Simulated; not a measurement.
# 1T-ZnBr2 monolayer: gap against applied field, fitted and tested on a withheld row

System: 1T-ZnBr2 monolayer, 2 Br and 1 Zn in the cell. Cell as run: a = 3.586, b = 3.586, c = 20.973 Å, angles 90.0, 90.0, 120.0°, 3 atoms. From the study “1T-ZnBr2 monolayer in a perpendicular field”.

Method: plane-wave DFT, RPBE-D3(BJ), built-in PAW (set soft_1); response to a field along the normal, atoms held; PAW set soft_1. The program's warnings: xc potential rough in thin density. Semilocal functionals give gaps that are too small, and excitons are not included. The field series itself is without spin-orbit coupling. RPBE with D3(BJ) overbinds, and the relaxed cell is some per cent too small.

The smaller of the gaps on the path and on the k-mesh, counted as 0 under 0.03 eV; in a wide-gap layer a fall can come from a state in the tilted vacuum.

Computed values, one withheld:

| applied field (V/Å) | gap (eV) |
| --- | --- |
| -0.25 | 3.5883 |
| -0.03 | 3.5948 |
| 0 | 3.5949 |
| 0.03 | 3.5948 |
| 0.15 | ? |
| 0.25 | 3.5883 |

What gap should the row at applied field = 0.15 V/Å hold? Fit a suitable law to the other rows.

**Law.** A field shifts band edges to first order where they sit on different layers and to second order through mixing, so the gap is fitted as a parabola in the field. In symbols, E_g = c0 + c1 F + c2 F², with gap in eV.

**Fit.** Least squares on 5 rows gives c0 = 3.5949, c1 = 0 and c2 = -0.105547.

| applied field (V/Å) | computed | fit | computed − fit |
| --- | --- | --- | --- |
| -0.25 | 3.5883 | 3.58830 | 0.00000 |
| -0.03 | 3.5948 | 3.59481 | -0.00001 |
| 0 | 3.5949 | 3.59490 | 0.00000 |
| 0.03 | 3.5948 | 3.59481 | -0.00001 |
| 0.25 | 3.5883 | 3.58830 | 0.00000 |

The linear term is 0 eV per V/Å and the quadratic one -0.106 eV per (V/Å)².

**Prediction.** At applied field = 0.15 V/Å the law predicts 3.59253 eV. The computed value is 3.5925 eV, within one unit of its last digit of the prediction. The row lies between fitted rows, so this is an interpolation. The miss is of the size of the rounding of the printed values.

Wall times in the study that this comes from, which may hold more runs than are used here (RPBE-D3(BJ), ZnBr2, 3 atoms, k-mesh 18×18×1, cutoff 420 eV), all on 4 threads of AMD EPYC 7571, shared host:

| run | runs | wall time |
| --- | --- | --- |
| SCF, bands and DOS | 2 | 33 to 34 s each |
| SCF and bands | 4 | 19 to 20 s each |

[Hosts, paths, dates, database ids (printed as entryN), source tags and the programs' standing remarks are cut or masked in the printed files.]

[Maps of the electrostatic potential energy from the program leave out the sawtooth potential of an applied field or a dipole correction, so their vacuum need not be flat; planar profiles and work functions include it.]
